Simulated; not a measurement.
## CsH (model cell, started as zinc blende): phonon inputs changed

Aim: a phonon run on CsH (model cell, started as zinc blende) at the usual settings, then tests of other inputs against it.

Calculated with an electronic-structure code; DFT PBE, scalar-relativistic, plane waves, PAW.

The structure was built from a prototype and need not be the compound's stable phase.

**1. Starting point**

The structure is cubic, space group F-43m (No. 216). Conventional cell: a = 7.000 Å, b = 7.000 Å, c = 7.000 Å, α = 90.00°, β = 90.00°, γ = 90.00°. Nearest to Cs lie 4 H at 3.03 Å. Nearest to H lie 4 Cs at 3.03 Å. Farther neighbours are not listed.

**2. Modes at Γ**

The cell comes from relaxations at this level that are not shown. The zone centre comes first: it holds the modes that light can see, as far as symmetry allows. The response to a homogeneous field gives the Born charges and the dielectric tensor, and its change with displacement the Raman tensors.

input.yaml

```yaml
crystal:
  lattice:
    - [0.0, 3.500086908, 3.500086908]
    - [3.500086908, 0.0, 3.500086908]
    - [3.500086908, 3.500086908, 0.0]
  atoms:
    - { symbol: Cs, position: [0.0, 0.0, 0.0] }
    - { symbol: H, position: [0.25, 0.25, 0.25] }
kpoints:
  mp_grid: { grid: [8, 8, 8] }
hamiltonian:
  xc: pbe
scf:
  occupations: { method: fixed }
output:
  eigenvalues: true
phonons:
  method: dfpt
  dielectric: true
  rigid_motions: translations
  raman: true
```

Started as:

```sh
dft run input.yaml --threads 4 --pin off --max-ram 7168MiB --backend cpu --events-out ev --progress --plain --runs-dir out
```

Numbers of over 12 decimals in the logs are rounded to 6 here.

Log:

```text
Engine: dft, x86_64-unknown-linux-gnu
Pseudopotentials: kind: paw
Pseudopotential: Cs, paw, valence charge 9, recommended cutoff 420 eV (normal), Cs.paw
Pseudopotential: H, paw, valence charge 1, recommended cutoff 420 eV (normal), H.paw
Functional definition: PBE
  parameter kappa = 0.804
  parameter beta = 0.066725
  exchange = pbe_x(kappa = kappa, mu = beta*pi^2/3)
  correlation = pbe_c(beta = beta)
Crystal: 2 atoms, lattice volume = 85.756 Å³
Basis set: ecut = 420 eV, 1687 PW (Γ), exchange–correlation on 72×72×72 points (8 copies of the dense FFT grid, shifted against one another)
Bands: 9, of which v1, the nominal top of the filled ones, is band 5 counted from 1 (4 counted from 0)
Symmetry: 24 space group operations
k-points: 95 of 512 (irreducible under 4 space group operations, time reversal used)
Non-local potential: Cs, projectors of the file, l = 0: 3, l = 1: 2, l = 2: 2, l = 3: 2
Non-local potential: H, projectors of the file, l = 0: 2, l = 1: 1
PAW form: soft (Blöchl's): semilocal exchange-correlation on the pseudo side does not see the compensation charge
PAW one-centre angular grid: Cs, 194 points (default); XC on 64 Gauss nodes
PAW one-centre angular grid: H, 110 points (default); XC on 64 Gauss nodes
Initial density: superposition of atomic densities (neutral atoms: chi_scale 0, normalization atom), corrected by the library's trained network
Initial wavefunctions: pseudopotential atomic-orbital guess
Functional: x = pbe(κ = 0.804, μ = 0.219515), c = pbe(β = 0.066725)
SCF iter   1: F=—  HF=-5686.847168 eV  |F-HF|=—  |Δ(HF+E_count)|=         —  Δρ=1.07e-3  dr2=1.68e-3  ethr=1.77e-3  ⟨swp⟩=4.4  Hψ=5485  notcnv=0  defer=176
preconditioner: auto → none  [insulator: Δε(μ)=2.881 eV  Ē_g=11.055 eV  n_scr=14 (ndim 8)  ℏωp=11.3 eV  f_vac=0.161  ε∞_Penn≈2.1]
SCF iter   2: F=—  HF=-5686.848032 eV  |F-HF|=—  |Δ(HF+E_count)|=   8.64e-4  Δρ=4.64e-4  dr2=2.02e-4  ethr=1.68e-5  ⟨swp⟩=2.9  Hψ=2205  notcnv=0  defer=178
SCF iter   3: F=—  HF=-5686.848369 eV  |F-HF|=—  |Δ(HF+E_count)|=   3.37e-4  Δρ=1.36e-4  dr2=2.07e-5  ethr=2.02e-6  ⟨swp⟩=2.9  Hψ=1462  notcnv=0  defer=178
SCF iter   4: F=—  HF=-5686.848422 eV  |F-HF|=—  |Δ(HF+E_count)|=   5.32e-5  Δρ=2.32e-5  dr2=3.26e-7  ethr=2.07e-7  ⟨swp⟩=2.1  Hψ=1438  notcnv=0  defer=178
SCF iter   5: F=—  HF=-5686.848422 eV  |F-HF|=—  |Δ(HF+E_count)|=   4.54e-7  Δρ=6.24e-6  dr2=4.90e-8  ethr=3.26e-9  ⟨swp⟩=2.1  Hψ=1269  notcnv=0  defer=28
SCF iter   6: F=-5686.848422 eV  HF=-5686.848422 eV  |F-HF|=4.44e-10  |Δ(HF+E_count)|=   9.87e-8  Δρ=4.05e-7  dr2=8.64e-11  ethr=1.00e-12  ⟨swp⟩=8.6  Hψ=6906  notcnv=0
SCF 1 converged in 6 iterations: F = -5686.848422 eV  dr2 = 8.64e-11
  greatest PAW one-centre occupation: 0.927 electrons in one spin orbital (limit 2), on the Cs atom at site 0 (counted from 0), in its partial waves of l = 0
DFPT response loops at Γ: preconditioner auto → none (the input reference at scf.mixing.eps_inf says where Resta's filter doesn't serve); β = 0.50; Broyden in place of MSR1
── the response to a field inside a basis, on 8×8×8 k-points: an SCF that follows is theirs, and a resumed run solves both again ──
Bands: 6, of which v1, the nominal top of the filled ones, is band 5 counted from 1 (4 counted from 0)
k-points: 60 of 512 (irreducible under 6 space group operations, time reversal used)
Initial density: handed on by an earlier stage of this run
Initial wavefunctions: pseudopotential atomic-orbital guess (no wavefunctions were taken with the density)
Eigensolver: Dense (60 Hₖ)
SCF iter   1: F=—  HF=-5686.848282 eV  |F-HF|=—  |Δ(HF+E_count)|=         —  Δρ=1.32e-4  dr2=2.49e-6  ethr=1.00e-1
preconditioner: auto → none  [insulator: Δε(μ)=2.921 eV  Ē_g=9.433 eV  n_scr=14 (ndim 8)  ℏωp=11.3 eV  f_vac=0.177  ε∞_Penn≈2.4]
SCF iter   2: F=—  HF=-5686.848286 eV  |F-HF|=—  |Δ(HF+E_count)|=   4.15e-6  Δρ=6.62e-5  dr2=6.15e-7  ethr=2.49e-8
SCF iter   3: F=—  HF=-5686.848288 eV  |F-HF|=—  |Δ(HF+E_count)|=   1.64e-6  Δρ=6.58e-6  dr2=2.04e-8  ethr=6.15e-9
SCF iter   4: F=—  HF=-5686.848288 eV  |F-HF|=—  |Δ(HF+E_count)|=   2.15e-9  Δρ=5.19e-7  dr2=1.63e-10  ethr=2.04e-10
SCF iter   5: F=-5686.848288 eV  HF=-5686.848288 eV  |F-HF|=2.73e-12  |Δ(HF+E_count)|=  1.89e-10  Δρ=8.95e-8  dr2=5.79e-12  ethr=1.63e-12
SCF 1 converged in 5 iterations: F = -5686.848288 eV  dr2 = 5.79e-12
DFPT response loops at Γ: mixed as the last ones told, above
DFPT response loops at Γ: mixed as the last ones told, above
DFPT response loops at Γ: mixed as the last ones told, above
SCF converged after 6 iterations
Free energy (F): -5686.848422 eV
Harris-Foulkes:  -5686.848422 eV  (|F-HF|=4.44e-10)
Internal energy: -5686.848422 eV  (E = F + TS)
E sigma→0 (E₀):  -5686.848422 eV
Fermi energy:    1.399463 eV
--- Per-component energies (eV) ---
  E_band       = -76.462075
  E_kinetic    = 155.157147
  E_local      = -339.200725  (includes V_loc(G=0)·N_el)
  E_nonlocal   = 31.431141
  E_hartree    = 117.675264
  E_xc         = -183.253114
  E_vxc        = -137.949639  (∫ρ·V_xc dr)
  E_paw        = -5067.129278  (= ΣΔE_a)
  E_vpaw       = -21.249368  (= ΣTr[D̂ρ^β])
  E_aug_tail   = -0.001075  (compensation charges beyond the density's cutoff)
  E_ewald      = -401.527782
  E_smearing   = -0.000000  (= −TS)
  E_closure    = -0.000000  (closes the sum)
  Σ components = -5686.848422   (vs F -5686.848422, Δ=0.00e0)
--- Band table (eV; the first three rows and the last of 95) ---
  k-point 0: bands = ["-19.7224", "-6.4012", "-6.4012", "-6.4012", "0.3443", "5.5513", "6.4736", "6.4736", "6.4736"]
  k-point 1: bands = ["-19.7188", "-6.4630", "-6.4082", "-6.4082", "0.4823", "5.0941", "6.5703", "6.5703", "7.1382"]
  k-point 2: bands = ["-19.7099", "-6.6049", "-6.4249", "-6.4249", "0.7871", "4.7540", "6.6414", "6.6414", "7.7998"]
  k-point 94: bands = ["-19.6889", "-6.6847", "-6.6305", "-6.5333", "1.3995", "4.9379", "5.6546", "6.5249", "9.1523"]
--- Phonons (Γ-DFPT): 2 representative perturbations + reference, on 95 of 512 k-points (Σ response iterations 8) ---
  k mesh reduced under 4 symmetry operations, with k and −k counted as one. Each operation leaves every solved perturbation unchanged. A smaller set is not considered because the run solves the response to a homogeneous field
  ASR residual: 2.329e-4 → 0.000e0 eV/Å²; symmetrization residual: 5.092e-8 eV/Å²
  ASR residual per site (eV/Å²): 2.33e-4 8.96e-5
  Γ frequencies (cm⁻¹): 0.00 0.00 0.00 454.89 454.89 454.89
  ε∞ (high-frequency dielectric tensor):
        2.504926     0.000000     0.000000
       -0.000000     2.504926     0.000000
        0.000000     0.000000     2.504926
  ε⁰ (static dielectric tensor: ions relaxed, cell fixed):
        5.293305     0.000000    -0.000000
       -0.000000     5.293305    -0.000000
       -0.000000    -0.000000     5.293305
  ε⁰ − ε∞ (ionic part):
        2.788379     0.000000    -0.000000
        0.000000     2.788379    -0.000000
       -0.000000    -0.000000     2.788379
  softest optical mode at Γ: 454.89 cm⁻¹; the repairs (sum rule, projections) moved no ω² at Γ by more than (4.93 cm⁻¹)²
  Born effective charges Z* (e; rows j = field, columns β = displacement):
    site 0:
         1.00299    0.00000   -0.00000
        -0.00000    1.00299    0.00000
        -0.00000   -0.00000    1.00299
    site 1:
        -1.00299   -0.00000    0.00000
         0.00000   -1.00299   -0.00000
         0.00000    0.00000   -1.00299
  Z* charge neutrality: 6.827e-5 e pre-enforcement
  k-mesh period / interband length: 39.6 Å / 1.12 Å = 35.35 at k = (0.1250, 0.2500, 0.3750), direct gap 3.595 eV — 14 or more, which is no proof of convergence
  Raman tensors (in the event stream and the table raman_tensors.tsv): an entry may err by 7.7e-4 Å², one of the second-order susceptibility by 9.8e-3 pm/V (basis, points and sum rule); their sum over the sites missed zero by 7.388e-5 Å² ahead of its enforcement
  optical modes at Γ without the LO–TO term, one row a degenerate level:
      ω (cm⁻¹)  modes    IR ((D/Å)²/amu)  static Raman (Å⁴/amu)  depolarisation
        454.89      3            69.5981               305.7873           0.750
  optical modes at Γ + LO–TO along q̂ = [1.0000, 0.0000, 0.0000]:
      ω (cm⁻¹)  modes    IR ((D/Å)²/amu)  static Raman (Å⁴/amu)  depolarisation
        454.89      2            46.3987               203.8582           0.750
        661.26      1            23.1994                22.5508           0.750
  optical modes at Γ + LO–TO along q̂ = [0.0000, 1.0000, 0.0000]:
      ω (cm⁻¹)  modes    IR ((D/Å)²/amu)  static Raman (Å⁴/amu)  depolarisation
        454.89      2            46.3987               203.8582           0.750
        661.26      1            23.1994                22.5508           0.750
  optical modes at Γ + LO–TO along q̂ = [0.0000, 0.0000, 1.0000]:
      ω (cm⁻¹)  modes    IR ((D/Å)²/amu)  static Raman (Å⁴/amu)  depolarisation
        454.89      2            46.3987               203.8582           0.750
        661.26      1            23.1994                22.5508           0.750
```

The job ended after 30 s (4 threads of Intel Xeon Platinum 8375C at 2.90GHz (Ice Lake), shared host; peak memory 0.86 GiB; 1.9 min of CPU time).

This step gave:

```yaml
gap_on_the_k_mesh: 2.873 eV
volume_per_atom: 42.88 Å³
sum_rule_residual_before_enforcement: 2.33e-4 eV/Å²
miss_of_the_charge_sum_rule: 6.83e-5 e
point_group: -43m
highest_optical_mode_at_the_zone_centre_no_lo_to_term: 454.9 cm⁻¹
lowest_optical_zone_centre_mode: 454.9 cm⁻¹
mean_high_frequency_dielectric_constant: 2.505
largest_born_charge_third_of_the_trace: 1.003 e
mean_static_dielectric_constant: 5.293
top_of_the_zone_centre_spectrum_with_the_field: 661.3 cm⁻¹
```

Without the LO-TO term. Patterns of degenerate modes are one choice out of their space. The modes at Γ (shares of kinetic energy by element, %):

| mode | frequency (cm⁻¹) | symmetry | Cs % | H % |
| --- | --- | --- | --- | --- |
| 1 | 0.0 | acoustic | 99 | 1 |
| 2 | 0.0 | acoustic | 99 | 1 |
| 3 | 0.0 | acoustic | 99 | 1 |
| 4 | 454.9 | T2 | 1 | 99 |
| 5 | 454.9 | T2 | 1 | 99 |
| 6 | 454.9 | T2 | 1 | 99 |

Displacements in mode 4 (454.9 cm⁻¹), the largest set to 1:
```
Cs1  0.00 -0.01  0.00
H2  -0.02  1.00  0.00
```

Before it was imposed, the acoustic sum rule was missed by 2.3e-4 eV/Å² and the charge sum rule by 6.8e-5 e. Small misses are needed for a sound result but don't prove that mesh and cutoff are converged. The lowest optical mode is real, 455 cm⁻¹.

**3. The dispersion**

Stability and thermal properties need the whole zone. Linear response on a 4×4×4 q mesh gives force constants as far as a supercell of that size would, and the tensors from the zone-centre run are typed in so that the long-range dipole term is interpolated apart.

input.yaml, the sections that differ from step 2:

```yaml
phonons:
  method: dfpt
  qmesh: [4, 4, 4]
  temperatures: { t_max: 1000, t_step: 50 }
  qpath:
    path:
      - [[0.0, 0.0, 0.0], [-0.5, -0.5, 0.0], [-0.375, -0.375, 0.25]]
      - [[-0.375, 0.0, 0.375], [0.0, 0.0, 0.0], [0.0, 0.0, 0.5], [-0.5, -0.25, 0.25], [-0.5, -0.5, 0.0]]
    npoints: 10
  non_analytic_term:
    high_frequency_dielectric_tensor: [[2.5049, 0.0, 0.0], [0.0, 2.5049, 0.0], [0.0, 0.0, 2.5049]]
    born_effective_charges:
      - { species: Cs, tensor: [[1.003, 0.0, 0.0], [0.0, 1.003, 0.0], [0.0, 0.0, 1.003]] }
      - { species: H, tensor: [[-1.003, 0.0, 0.0], [0.0, -1.003, 0.0], [0.0, 0.0, -1.003]] }
    source: "zone-centre run at this cell"
# crystal, kpoints, hamiltonian, scf, output: as in step 2
```

Log:

```text
Warning: phonons: the dynamical matrix that this run interpolates holds no multipole term above the dipole-dipole one, and a site of this crystal is no centre of inversion, so its interpolated transverse optical and acoustic branches and sound speeds can stay off near Gamma, and the density of states and the thermodynamics with them. What a run solves at a wave vector of phonons.qpoints, Gamma apart, where the deck admits one, is free of this, and under fd what a larger phonons.supercell samples
[...]
Crystal: 2 atoms, lattice volume = 85.756 Å³
Basis set: ecut = 420 eV, 1687 PW (Γ), exchange–correlation on 72×72×72 points (8 copies of the dense FFT grid, shifted against one another)
Bands: 9, of which v1, the nominal top of the filled ones, is band 5 counted from 1 (4 counted from 0)
Symmetry: 24 space group operations
k-points: 29 of 512 (time reversal used)
[...]
SCF iter   1: F=—  HF=-5686.847159 eV  |F-HF|=—  |Δ(HF+E_count)|=         —  Δρ=1.07e-3  dr2=1.69e-3  ethr=1.77e-3  ⟨swp⟩=4.5  Hψ=1682  notcnv=0  defer=51
[...]
SCF iter   7: F=-5686.848422 eV  HF=-5686.848422 eV  |F-HF|=2.36e-11  |Δ(HF+E_count)|=  4.74e-10  Δρ=7.01e-8  dr2=3.30e-12  ethr=1.00e-12  ⟨swp⟩=8.8  Hψ=1799  notcnv=0
SCF 1 converged in 7 iterations: F = -5686.848422 eV  dr2 = 3.30e-12
[...]
NSCF: frozen V_eff on 29 k-points
[...]
DFPT response loops at q = (0, 0, 0) (fractional): preconditioner auto → none (the input reference at scf.mixing.eps_inf says where Resta's filter doesn't serve); β = 0.50; Broyden in place of MSR1
[...]
SCF converged after 7 iterations
Free energy (F): -5686.848422 eV
[...]
Internal energy: -5686.848422 eV  (E = F + TS)
E sigma→0 (E₀):  -5686.848422 eV
Fermi energy:    1.399469 eV
[...]
--- Band table (eV; the first three rows and the last of 29) ---
[...]
--- Phonons (Γ-DFPT): 2 representative perturbations + reference (Σ response iterations 8) ---
  ASR residual: 3.951e-5 → 0.000e0 eV/Å²; symmetrization residual: 4.477e-8 eV/Å²
  ASR residual per site (eV/Å²): 2.89e-5 3.95e-5
  Γ frequencies (cm⁻¹): 0.00 0.00 0.00 454.89 454.89 454.89
--- Phonons (arbitrary-q DFPT): 8 irreducible q on the 4×4×4 mesh ---
  q = [0.0000, 0.0000, 0.0000] (star 1, of the zone-centre solve; hermiticity 1.18e-7, symmetrization 1.92e-13): -0.00 -0.00 0.00 454.89 454.89 454.89
  q = [0.0000, 0.0000, 0.2500] (star 8, 2 solved perturbations on 288 of 512 k-point pairs; hermiticity 2.77e-7, symmetrization 1.88e-13): 13.95 13.95 41.36 450.45 450.45 638.11
[...]
q = [0.0000, 0.2500, 0.2500] (star 6, 4 solved perturbations in 528 linear systems a pass and spin channel, the states on 164 of 512 k-point pairs; hermiticity 2.21e-7, symmetrization 2.69e-13): 24.25 24.25 38.56 446.97 446.97 648.73
[...]
sum rule: each row above includes the acoustic sum rule's correction from the zone centre's row sums; it moved no ω² by more than (3.26 cm⁻¹)²
  mesh force constants: q→R imaginary residual 1.22e-18; ASR residual 3.951e-5 → 0.000e0 eV/Å²; symmetrization residual 8.882e-16 eV/Å²
  interpolated dispersion: 63 rows × 6 modes
  density of states and harmonic sums: on the 16×16×16 q-mesh, interpolated from the force constants of a 4×4×4 supercell (with the dipole–dipole term of supplied tensors)
  largest difference from the sums on the solved wave vectors: F 1.45e-2 eV, S 1.85e-5 and C_V 3.97e-6 eV/K
  zero-point energy: 0.101441 eV/cell   skipped modes (ω ≤ 0): 3   left out of the sums: 1.22e-4 of the cell's modes: C_V's classical limit lies that fraction below 3 k_B per atom; for a crystal, a wire or a layer, F and S can be off by more, and a phonons.interpolated_qmesh denser along its periods is the remedy for the sampling
```

Run time: 61 s. Hardware: 4 threads; peak memory 1.3 GiB.

Numbers from this step:

```
sum-rule residual before enforcement                       : 3.95e-5 eV/Å²
lowest frequency on the path                               : 0 cm⁻¹
highest frequency on the path or at a solved wavevector    : 661.3 cm⁻¹
mean frequency                                             : 272.7 cm⁻¹
Debye temperature (second moment)                          : 677 K
logarithmic mean frequency                                 : 131.6 cm⁻¹
lowest mode on the q mesh (acoustic modes at Γ apart)      : 13.95 cm⁻¹
zero-point energy per atom                                 : 50.72 meV
heat capacity at 300 K                                     : 20.22 J/(mol atoms K)
vibrational entropy at 300 K                               : 39.16 J/(mol atoms K)
edges of the widest gap between branches, on path and mesh : 63.7, 437.2 cm⁻¹
```

Frequencies (cm⁻¹) solved at each irreducible wavevector; negative means imaginary. Frequencies by wavevector, by row:

| q in reciprocal lattice units | star | mode 1 | mode 2 | mode 3 | mode 4 | mode 5 | mode 6 |
| --- | --- | --- | --- | --- | --- | --- | --- |
| 0 0 0 | 1 | 0 | 0 | 0 | 454.9 | 454.9 | 454.9 |
| 0 0 0.25 | 8 | 13.9 | 13.9 | 41.4 | 450.4 | 450.4 | 638.1 |
| 0 0 -0.5 | 4 | 19.9 | 19.9 | 63.7 | 446.5 | 446.5 | 611.7 |
| 0 0.25 0.25 | 6 | 24.2 | 24.2 | 38.6 | 447 | 447 | 648.7 |
| 0 0.25 -0.5 | 24 | 29.2 | 40.3 | 56.5 | 441.9 | 471.2 | 605.4 |
| 0 0.25 -0.25 | 12 | 21.5 | 40.6 | 52.1 | 445.2 | 480.8 | 599.8 |
| 0 -0.5 -0.5 | 3 | 36 | 36 | 59.1 | 437.2 | 437.2 | 633.5 |
| 0.25 -0.5 -0.25 | 6 | 44.2 | 48 | 51 | 437.4 | 500.6 | 579.9 |

Symmetry leaves 8 wavevectors to solve. The lowest mode among them, the acoustic zeros apart, lies at q = (0, 0, 0.25) and is real, 13.9 cm⁻¹.

(Part 1 of 2 ends here.)

[Logs are printed without paths, hosts, clocks, repeated set-up lines and the standing remarks that a program may print on its own settings, such as how far it seeks lower states.]

[Hosts, paths, dates, database ids (printed as entryN), source tags and the programs' standing remarks are cut or masked in the printed files.]
